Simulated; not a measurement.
# SnS2 monolayer (1T): modes against biaxial strain in the plane of the sheet, part 2 of 2

Wanted: the shifts of the zone-centre modes of SnS2 monolayer (1T) with strain.

DFT PBE, scalar-relativistic, plane waves, PAW; PAW set soft_1.

So far. Step 4 (Tight relaxation): The largest force component left is 0.13 meV/Å, within the tolerances set.

## Step 5: Zone-centre response at rest

Phonons follow from the second derivative of the energy, found here by linear response.

The modes at rest are the reference of the series.

Contents of input.yaml:

```yaml
crystal:
  lattice:
    - [3.7014757281, 0.0, 0.0]
    - [-1.8507378641, 3.205572012, 0.0]
    - [0.0, 0.0, 29.504]
  atoms:
    - { symbol: Sn, position: [0.0, 0.0, 0.3389370933] }
    - { symbol: S, position: [0.3333333333, 0.6666666667, 0.3890449695] }
    - { symbol: S, position: [0.6666666667, 0.3333333333, 0.288829217] }
  periodic: [true, true, false]
kpoints:
  mp_grid: { grid: [9, 9, 1] }
hamiltonian:
  xc: pbe
  pseudopotentials: { kind: paw, paw: { folder: soft_1 } }
scf:
  occupations: { method: fixed }
output:
  eigenvalues: true
phonons:
  method: dfpt
```

Started as:

```sh
> dft run input.yaml --threads 4 --pin off --max-ram 16384MiB --backend cpu --events-out ev --progress --plain --runs-dir out
```

Numbers of over 12 decimals in the logs are rounded to 6 here.

The log of the run:

```text
Warning: crystal.symmetry: narrowed to the stabiliser of the run's FFT grids — unitary ops 12 → 6. A phonons.method: dfpt run fills in the rows of the dynamical matrix that it does not solve by its symmetry operations, which is exact only for operations that map its FFT grids onto themselves: filled in by any other, the frequencies could depend on the order in which like atoms are typed, or, by more than the grids' own error, on where the crystal sits among the grids' points. Excluded: 6 operations. The run can therefore solve more perturbations, solve them on more k-points, or both, and cost more. [rest of the remark cut]
[...]
Crystal: 3 atoms, lattice volume = 350.075 Å³
Basis set: ecut = 420 eV, 6831 PW (Γ), exchange–correlation on 50×50×400 points (8 copies of the dense FFT grid, shifted against one another)
Bands: 17, of which v1, the nominal top of the filled ones, is band 13 counted from 1 (12 counted from 0)
Symmetry: 12 space group operations
k-points: 25 of 81 (irreducible under 2 space group operations, time reversal used)
[...]
SCF iter   1: F=—  HF=-7830.082493 eV  |F-HF|=—  |Δ(HF+E_count)|=         —  Δρ=1.79e-2  dr2=1.81e0  ethr=3.10e-3  ⟨swp⟩=8.0  Hψ=2717  notcnv=0  defer=44
[...]
SCF iter  10: F=-7829.555467 eV  HF=-7829.555467 eV  |F-HF|=7.55e-11  |Δ(HF+E_count)|=  2.71e-10  Δρ=9.86e-8  dr2=2.88e-11  ethr=1.00e-12  ⟨swp⟩=25.1  Hψ=5573  notcnv=0
SCF 1 converged in 10 iterations: F = -7829.555467 eV  dr2 = 2.88e-11
[...]
DFPT response loops at Γ: preconditioner auto → none (the input reference at scf.mixing.eps_inf says where Resta's filter doesn't serve); β = 0.50; Broyden in place of MSR1
SCF converged after 10 iterations
Free energy (F): -7829.555467 eV
[...]
Internal energy: -7829.555467 eV  (E = F + TS)
E sigma→0 (E₀):  -7829.555467 eV
Fermi energy:    -6.836083 eV
[...]
--- Band table (eV; the first three rows and the last of 25) ---
  k-point 0: bands = [... 9 lower, -7.2983, -7.2983, -6.9301, -6.9301, -4.5153, -3.0338, -1.4261, -1.4261]
  k-point 1: bands = [... 9 lower, -7.6514, -7.5091, -7.4052, -6.8361, -4.0827, -2.4467, -1.5491, -1.1417]
  k-point 2: bands = [... 9 lower, -8.2689, -8.2175, -7.3813, -6.8610, -4.1419, -2.0155, -0.7622, -0.5818]
  k-point 24: bands = [... 9 lower, -9.7327, -8.6793, -7.7747, -7.0495, -4.1173, -1.1441, -0.4795, -0.1175]
--- Phonons (Γ-DFPT): 6 representative perturbations + reference, on 25 of 81 k-points (Σ response iterations 30) ---
  ASR residual: 2.035e-4 → 0.000e0 eV/Å²; symmetrization residual: 1.378e-5 eV/Å²
  The last average, over the group as it would stand without the narrowing to the FFT grids, took up to 1.251e-6 eV/Å² of the zone centre's force constants
  ASR residual per site (eV/Å²): 2.04e-4 1.25e-4 1.24e-4
  Γ frequencies (cm⁻¹): 0.00 0.00 0.00 187.20 187.20 193.95 193.95 294.95 343.07
  non-analytic LO–TO correction: not included (Born effective charges unavailable; polar crystals: no LO–TO splitting at Γ)
```

Run time: 28 s. Hardware: 4 threads of Arm Neoverse V2, shared host; peak memory 0.97 GiB.

The column dr2 measures how far the density is from self-consistency, as an energy; F and HF (Harris–Foulkes) agree once it is small.

Numbers from this step:

- sum-rule residual before enforcement: 2.04e-4 eV/Å²
- point group: -3m
- highest optical mode at the zone centre (no LO-TO term): 343.1 cm⁻¹
- lowest optical zone-centre mode: 187.2 cm⁻¹

Without the LO-TO term. Patterns of degenerate modes are one choice out of their space. The modes at Γ (shares of kinetic energy by element, %):

| mode | frequency (cm⁻¹) | symmetry | Sn % | S % |
| --- | --- | --- | --- | --- |
| 1 | 0.0 | acoustic | 65 | 35 |
| 2 | 0.0 | acoustic | 65 | 35 |
| 3 | 0.0 | acoustic | 65 | 35 |
| 4 | 187.2 | Eg | 0 | 100 |
| 5 | 187.2 | Eg | 0 | 100 |
| 6 | 193.9 | Eu | 35 | 65 |
| 7 | 193.9 | Eu | 35 | 65 |
| 8 | 294.9 | A1g | 0 | 100 |
| 9 | 343.1 | A2u | 35 | 65 |

Displacements in mode 4 (187.2 cm⁻¹), the largest set to 1:
```
Sn1  0.00  0.00  0.00
S2   0.00 -1.00  0.00
S3   0.00  1.00  0.00
```

Displacements in mode 8 (294.9 cm⁻¹), the largest set to 1:
```
Sn1  0.00  0.00  0.00
S2   0.00  0.00  1.00
S3   0.00  0.00 -1.00
```

Before it was imposed, the acoustic sum rule was missed by 2.0e-4 eV/Å². Small misses are needed for a sound result but don't prove that mesh and cutoff are converged. The lowest optical mode is real, 187 cm⁻¹.

## Step 6: Relaxation of a member: biaxial strain of +5 % in the plane of the sheet

The cell takes a biaxial strain of +5 % in the plane of the sheet. The cell is held, and the atoms relax in it.

input.yaml, the sections that differ from step 5:

```yaml
crystal:
  lattice:
    - [3.8865495145, 0.0, 0.0]
    - [-1.9432747572, 3.3658506126, 0.0]
    - [0.0, 0.0, 29.504]
  atoms:
    - { symbol: Sn, position: [0.0, 0.0, 0.3389370933] }
    - { symbol: S, position: [0.3333333333, 0.6666666667, 0.3872751707] }
    - { symbol: S, position: [0.6666666667, 0.3333333333, 0.2905990159] }
  periodic: [true, true, false]
output:
  forces: true
  stress: true
  eigenvalues: true
relax:
  adjacent_minimum: "off"
  f_tol: 0.001
  max_steps: 60
# kpoints, hamiltonian, scf: as in step 5
# phonons: removed
```

The log of the run:

```text
[...]
--- Relaxed structure (4 steps of the walk, 3 accepted, 0 SCFs on fresh bases) ---
  F+E_penalty+E_count = -7829.41529191 eV   max|allowed force component| = 1.948e-5 eV/Å
  cell:  # Å, volume = 385.9579 Å³
    - [3.886550, -2.8867607556775278e-11, 0.0]
    - [-1.943275, 3.365851, 0.0]
    - [0.0, 0.0, 29.504]
  atoms:
    - { symbol: Sn, position: [0, 0, 0.338937] }
    - { symbol: S, position: [0.333333, 0.666667, 0.386813] }
    - { symbol: S, position: [0.666667, 0.333333, 0.291061] }
[key lines of the parts left out:]
SCF converged after 5 iterations
Free energy (F): -7829.415292 eV
Fermi energy:    -6.954117 eV
P = ½ c Tr σ = -3.3706 N/m
```

The job ended after 5.6 s (4 threads; peak memory 0.6 GiB; 21 s of CPU time).

Relaxation path:

| step | energy less that of the first step (eV) | largest force component (eV/Å) |
| --- | --- | --- |
| 1 | 0.0000 | 0.1106 |
| 2 | 0.0028 | 0.1892 |
| 3 | -0.0015 | 0.0030 |
| 4 | -0.0015 | 0.0000 |

Relaxation step 2 was tried and not accepted.

The run keeps the 12 symmetry operations that it works with, so distortions that break them were not tested.

The atoms that moved most (Å):

| atom | dx | dy | dz | length |
| --- | --- | --- | --- | --- |
| S2 | 0.000 | 0.000 | -0.014 | 0.014 |
| S3 | 0.000 | 0.000 | 0.014 | 0.014 |

The relaxed structure:

```xyz
3
Lattice="3.8865 0.0000 0.0000 -1.9433 3.3659 0.0000 0.0000 0.0000 29.5040" Properties=species:S:1:pos:R:3
Sn    0.0000    0.0000   10.0000
S     0.0000    2.2439   11.4125
S     1.9433    1.1220    8.5875
```

Numbers from this step:

* gap on the k-mesh: 1.534 eV
* area per atom: 4.361 Å²

The largest force component left is 0.019 meV/Å.

## Step 7: Modes of this member: biaxial strain of +5 % in the plane of the sheet

The zone-centre modes follow for biaxial strain of +5 % in the plane of the sheet.

input.yaml, the sections that differ from step 6:

```yaml
crystal:
  lattice:
    - [3.8865495145, 0.0, 0.0]
    - [-1.9432747572, 3.3658506126, 0.0]
    - [0.0, 0.0, 29.504]
  atoms:
    - { symbol: Sn, position: [0.0, 0.0, 0.3389370933] }
    - { symbol: S, position: [0.3333333333, 0.6666666667, 0.3868130408] }
    - { symbol: S, position: [0.6666666667, 0.3333333333, 0.2910611458] }
  periodic: [true, true, false]
output:
  eigenvalues: true
phonons:
  method: dfpt
# kpoints, hamiltonian, scf: as in step 6
# relax: removed
```

The log of the run:

```text
[...]
Crystal: 3 atoms, lattice volume = 385.958 Å³
Basis set: ecut = 420 eV, 7599 PW (Γ), exchange–correlation on 54×54×400 points (8 copies of the dense FFT grid, shifted against one another)
Bands: 17, of which v1, the nominal top of the filled ones, is band 13 counted from 1 (12 counted from 0)
Symmetry: 12 space group operations
k-points: 25 of 81 (irreducible under 2 space group operations, time reversal used)
[...]
SCF iter   1: F=—  HF=-7829.991647 eV  |F-HF|=—  |Δ(HF+E_count)|=         —  Δρ=1.72e-2  dr2=2.00e0  ethr=3.10e-3  ⟨swp⟩=7.6  Hψ=2634  notcnv=0  defer=45
[...]
SCF iter  10: F=-7829.415292 eV  HF=-7829.415292 eV  |F-HF|=9.09e-13  |Δ(HF+E_count)|=  7.45e-10  Δρ=9.43e-8  dr2=4.86e-11  ethr=1.00e-12  ⟨swp⟩=23.1  Hψ=5802  notcnv=0
SCF 1 converged in 10 iterations: F = -7829.415292 eV  dr2 = 4.86e-11
[...]
SCF converged after 10 iterations
Free energy (F): -7829.415292 eV
[...]
Internal energy: -7829.415292 eV  (E = F + TS)
E sigma→0 (E₀):  -7829.415292 eV
Fermi energy:    -6.954102 eV
[...]
--- Band table (eV; the first three rows and the last of 25) ---
  k-point 0: bands = [... 9 lower, -7.6424, -7.3033, -7.3033, -7.2313, -5.3300, -3.6390, -1.9817, -1.9817]
  k-point 1: bands = [... 9 lower, -7.9952, -7.6389, -7.1810, -7.1528, -4.8784, -3.1146, -2.0137, -1.7115]
  k-point 2: bands = [... 9 lower, -8.5189, -8.2145, -7.1396, -7.1007, -4.7031, -2.5860, -1.1629, -1.1061]
  k-point 24: bands = [... 9 lower, -9.5924, -8.6170, -7.6124, -6.9541, -4.5168, -1.4033, -0.5696, -0.5458]
[...]
ASR residual: 2.094e-4 → 0.000e0 eV/Å²; symmetrization residual: 9.516e-6 eV/Å²
[...]
ASR residual per site (eV/Å²): 1.43e-4 2.09e-4 2.03e-4
  Γ frequencies (cm⁻¹): 0.00 0.00 0.00 169.59 169.59 184.82 184.82 262.88 308.21
[...]
```

Wall time 31 s (4 threads); peak memory 1.1 GiB.

Numbers from this step:

- sum-rule residual before enforcement: 2.09e-4 eV/Å²
- highest optical mode at the zone centre (no LO-TO term): 308.2 cm⁻¹
- lowest optical zone-centre mode: 169.6 cm⁻¹

Without the LO-TO term. Patterns of degenerate modes are one choice out of their space. Modes at Γ, with each element's share of the kinetic energy:

| mode | frequency (cm⁻¹) | symmetry | Sn % | S % |
| --- | --- | --- | --- | --- |
| 1 | 0.0 | acoustic | 65 | 35 |
| 2 | 0.0 | acoustic | 65 | 35 |
| 3 | 0.0 | acoustic | 65 | 35 |
| 4 | 169.6 | Eu | 35 | 65 |
| 5 | 169.6 | Eu | 35 | 65 |
| 6 | 184.8 | Eg | 0 | 100 |
| 7 | 184.8 | Eg | 0 | 100 |
| 8 | 262.9 | A1g | 0 | 100 |
| 9 | 308.2 | A2u | 35 | 65 |

Displacements in mode 5 (169.6 cm⁻¹), the largest set to 1:
```
Sn1  0.00  0.54  0.00
S2   0.00 -1.00  0.00
S3   0.00 -1.00  0.00
```

Displacements in mode 8 (262.9 cm⁻¹), the largest set to 1:
```
Sn1  0.00  0.00  0.00
S2   0.00  0.00 -1.00
S3   0.00  0.00  1.00
```

The lowest optical mode is real, 170 cm⁻¹, and the highest lies at 308.2 cm⁻¹.

For the highest optical mode at the zone centre (no LO-TO term), step 5 gave 343 cm⁻¹; this run, with strain 5 %, gives 308 cm⁻¹ (-10 %).

## Step 8: A member of the series: biaxial strain of -3 % in the plane of the sheet

The cell takes a biaxial strain of -3 % in the plane of the sheet. The cell is held, and the atoms relax in it.

input.yaml, the sections that differ from step 7:

```yaml
crystal:
  lattice:
    - [3.5904314562, 0.0, 0.0]
    - [-1.7952157281, 3.1094048516, 0.0]
    - [0.0, 0.0, 29.504]
  atoms:
    - { symbol: Sn, position: [0.0, 0.0, 0.3389370933] }
    - { symbol: S, position: [0.3333333333, 0.6666666667, 0.3899028896] }
    - { symbol: S, position: [0.6666666667, 0.3333333333, 0.287971297] }
  periodic: [true, true, false]
output:
  forces: true
  stress: true
  eigenvalues: true
relax:
  adjacent_minimum: "off"
  f_tol: 0.001
  max_steps: 60
# kpoints, hamiltonian, scf: as in step 7
# phonons: removed
```

The log of the run:

```text
[...]
Crystal: 3 atoms, lattice volume = 329.386 Å³
Basis set: ecut = 420 eV, 6321 PW (Γ), exchange–correlation on 48×48×400 points (8 copies of the dense FFT grid, shifted against one another)
Bands: 17, of which v1, the nominal top of the filled ones, is band 13 counted from 1 (12 counted from 0)
Symmetry: 12 space group operations
[...]
--- Relaxed structure (5 steps of the walk, 3 accepted, 0 SCFs on fresh bases) ---
  F+E_penalty+E_count = -7829.49345710 eV   max|allowed force component| = 4.489e-5 eV/Å
  cell:  # Å, volume = 329.3858 Å³
    - [3.590431, 0.0, 0.0]
    - [-1.795216, 3.109405, 0.0]
    - [0.0, 0.0, 29.504]
  atoms:
    - { symbol: Sn, position: [0, 0, 0.338937] }
    - { symbol: S, position: [0.333333, 0.666667, 0.390328] }
    - { symbol: S, position: [0.666667, 0.333333, 0.287546] }
[key lines of the parts left out:]
SCF converged after 4 iterations
Free energy (F): -7829.493457 eV
Fermi energy:    -6.571528 eV
P = ½ c Tr σ = 2.9916 N/m
```

The job ended after 5.5 s (4 threads; peak memory 0.55 GiB; 20 s of CPU time).

Step by step:

| step | energy less that of the first step (eV) | largest force component (eV/Å) |
| --- | --- | --- |
| 1 | 0.0000 | 0.1457 |
| 2 | 0.0003 | 0.1570 |
| 3 | -0.0018 | 0.0024 |
| 4 | -0.0018 | 0.0041 |
| 5 | -0.0018 | 0.0000 |

Relaxation steps 2, 4 were tried and not accepted.

The run keeps the 12 symmetry operations that it works with, so distortions that break them were not tested.

The atoms that moved most (Å):

| atom | dx | dy | dz | length |
| --- | --- | --- | --- | --- |
| S3 | 0.000 | 0.000 | -0.013 | 0.013 |
| S2 | 0.000 | 0.000 | 0.013 | 0.013 |

The relaxed structure:

```xyz
3
Lattice="3.5904 0.0000 0.0000 -1.7952 3.1094 0.0000 0.0000 0.0000 29.5040" Properties=species:S:1:pos:R:3
Sn    0.0000    0.0000   10.0000
S     0.0000    2.0729   11.5163
S     1.7952    1.0365    8.4837
```

Numbers from this step:

| Quantity | Value |
| --- | --- |
| gap on the k-mesh | 1.546 eV |
| area per atom | 3.721 Å² |

The largest force component left is 0.045 meV/Å.

## Step 9: Zone-centre modes of the member: biaxial strain of -3 % in the plane of the sheet

The zone-centre modes follow for biaxial strain of -3 % in the plane of the sheet.

input.yaml, the sections that differ from step 8:

```yaml
crystal:
  lattice:
    - [3.5904314562, 0.0, 0.0]
    - [-1.7952157281, 3.1094048516, 0.0]
    - [0.0, 0.0, 29.504]
  atoms:
    - { symbol: Sn, position: [0.0, 0.0, 0.3389370933] }
    - { symbol: S, position: [0.3333333333, 0.6666666667, 0.3903284857] }
    - { symbol: S, position: [0.6666666667, 0.3333333333, 0.2875457009] }
  periodic: [true, true, false]
output:
  eigenvalues: true
phonons:
  method: dfpt
# kpoints, hamiltonian, scf: as in step 8
# relax: removed
```

The log of the run:

```text
[...]
Crystal: 3 atoms, lattice volume = 329.386 Å³
Basis set: ecut = 420 eV, 6321 PW (Γ), exchange–correlation on 48×48×400 points (8 copies of the dense FFT grid, shifted against one another)
Bands: 17, of which v1, the nominal top of the filled ones, is band 13 counted from 1 (12 counted from 0)
Symmetry: 12 space group operations
[...]
k-point 2: bands = [... 9 lower, -8.2576, -7.9630, -7.5214, -6.6479, -3.7597, -1.6976, -0.5386, -0.1921]
  k-point 24: bands = [... 9 lower, -9.7924, -8.6776, -7.8464, -7.0791, -3.8669, -1.1413, -0.5016, 0.2899]
[...]
ASR residual: 2.971e-4 → 0.000e0 eV/Å²; symmetrization residual: 8.841e-6 eV/Å²
[...]
ASR residual per site (eV/Å²): 2.97e-4 1.10e-4 1.12e-4
  Γ frequencies (cm⁻¹): 0.00 0.00 0.00 190.57 190.57 206.45 206.45 312.13 364.16
[...]
[key lines of the parts left out:]
SCF converged after 11 iterations
Free energy (F): -7829.493457 eV
Fermi energy:    -6.571545 eV
```

Elapsed: 24 s, on 4 threads; peak memory 0.93 GiB; 89 s of CPU time.

Numbers from this step:

```
sum-rule residual before enforcement                    : 2.97e-4 eV/Å²
highest optical mode at the zone centre (no LO-TO term) : 364.2 cm⁻¹
lowest optical zone-centre mode                         : 190.6 cm⁻¹
```

Without the LO-TO term. Patterns of degenerate modes are one choice out of their space. Modes at Γ, with each element's share of the kinetic energy:

| mode | frequency (cm⁻¹) | symmetry | Sn % | S % |
| --- | --- | --- | --- | --- |
| 1 | 0.0 | acoustic | 65 | 35 |
| 2 | 0.0 | acoustic | 65 | 35 |
| 3 | 0.0 | acoustic | 65 | 35 |
| 4 | 190.6 | Eg | 0 | 100 |
| 5 | 190.6 | Eg | 0 | 100 |
| 6 | 206.4 | Eu | 35 | 65 |
| 7 | 206.4 | Eu | 35 | 65 |
| 8 | 312.1 | A1g | 0 | 100 |
| 9 | 364.2 | A2u | 35 | 65 |

The lowest optical mode is real, 191 cm⁻¹, and the highest lies at 364.2 cm⁻¹.

Between step 5 and this run (strain -3 %) the value for the highest optical mode at the zone centre (no LO-TO term) moves from 343 cm⁻¹ to 364 cm⁻¹ (+6 %).

## Step 10: The series together

The members are set side by side, also those not shown above.

Energies are extrapolated to zero smearing, and E0 is that at rest; the cell is clamped and the atoms are relaxed. State of the crystal along the series:

| strain (%) | E - E0 (meV/atom) | gap on mesh (eV) |
| --- | --- | --- |
| -3 | 20.67 | 1.546 |
| -2 | 8.945 | 1.58 |
| -1 | 2.177 | 1.61 |
| 0 | 0 | 1.637 |
| 1 | 2.078 | 1.66 |
| 2 | 8.086 | 1.674 |
| 3 | 17.72 | 1.655 |
| 4 | 30.69 | 1.594 |
| 5 | 46.73 | 1.534 |

Optical modes are counted from below at rest and tracked from member to member by their patterns, and modes that stay within 0.3 cm⁻¹ of each other stand once; labels, where given, are those at rest; the cell is clamped and the atoms are relaxed. Optical modes along the series:

| strain (%) | optical mode 1 Eg (cm⁻¹) | optical mode 2 Eu (cm⁻¹) | optical mode 3 A1g (cm⁻¹) | optical mode 4 A2u (cm⁻¹) |
| --- | --- | --- | --- | --- |
| -3 | 190.6 | 206.4 | 312.1 | 364.2 |
| -2 | 189.3 | 202.5 | 306.6 | 357.1 |
| -1 | 188.2 | 198.3 | 300.8 | 350.1 |
| 0 | 187.2 | 193.9 | 294.9 | 343.1 |
| 1 | 186.3 | 189.4 | 288.9 | 336.1 |
| 2 | 185.6 | 184.7 | 282.7 | 329.1 |
| 3 | 185.2 | 179.8 | 276.3 | 322.2 |
| 4 | 184.9 | 174.8 | 269.7 | 315.2 |
| 5 | 184.8 | 169.6 | 262.9 | 308.2 |

Value and slope at zero strain of a cubic (a lower polynomial where under five rows exist) through the rows within 2 % of rest. Slopes at rest:

| mode | frequency (cm⁻¹) | shift per percent of strain (cm⁻¹) |
| --- | --- | --- |
| optical mode 1 Eg | 187.2 | -0.92 |
| optical mode 2 Eu | 193.9 | -4.44 |
| optical mode 3 A1g | 294.9 | -5.96 |
| optical mode 4 A2u | 343.1 | -6.98 |

## Step 11: Results

```json
{
 "members": "9",
 "highest optical mode at the zone centre (no LO-TO term), at rest": "343.1 cm⁻¹",
 "optical mode 1 Eg, shift per percent": "-0.92 cm⁻¹",
 "optical mode 2 Eu, shift per percent": "-4.44 cm⁻¹",
 "optical mode 3 A1g, shift per percent": "-5.96 cm⁻¹",
 "optical mode 4 A2u, shift per percent": "-6.98 cm⁻¹"
}
```

**Reading.** The fastest shift in the table of slopes is -7.0 cm⁻¹ for each percent (optical mode 4 A2u). These are harmonic frequencies at zero temperature: anharmonic shifts, linewidths and thermal expansion are left out. Spin-orbit coupling is left out, which can matter for the heavy elements here. The starting cell was built on a prototype and not taken from a measurement. Only the zone centre was solved, so an instability at another wavevector cannot show here. In a sheet the LO-TO splitting vanishes at the zone centre, so no such term is missing here.

[Logs are printed without paths, hosts, clocks, repeated set-up lines and the standing remarks that a program may print on its own settings, such as how far it seeks lower states.]

[Hosts, paths, dates, database ids (printed as entryN), source tags and the programs' standing remarks are cut or masked in the printed files.]
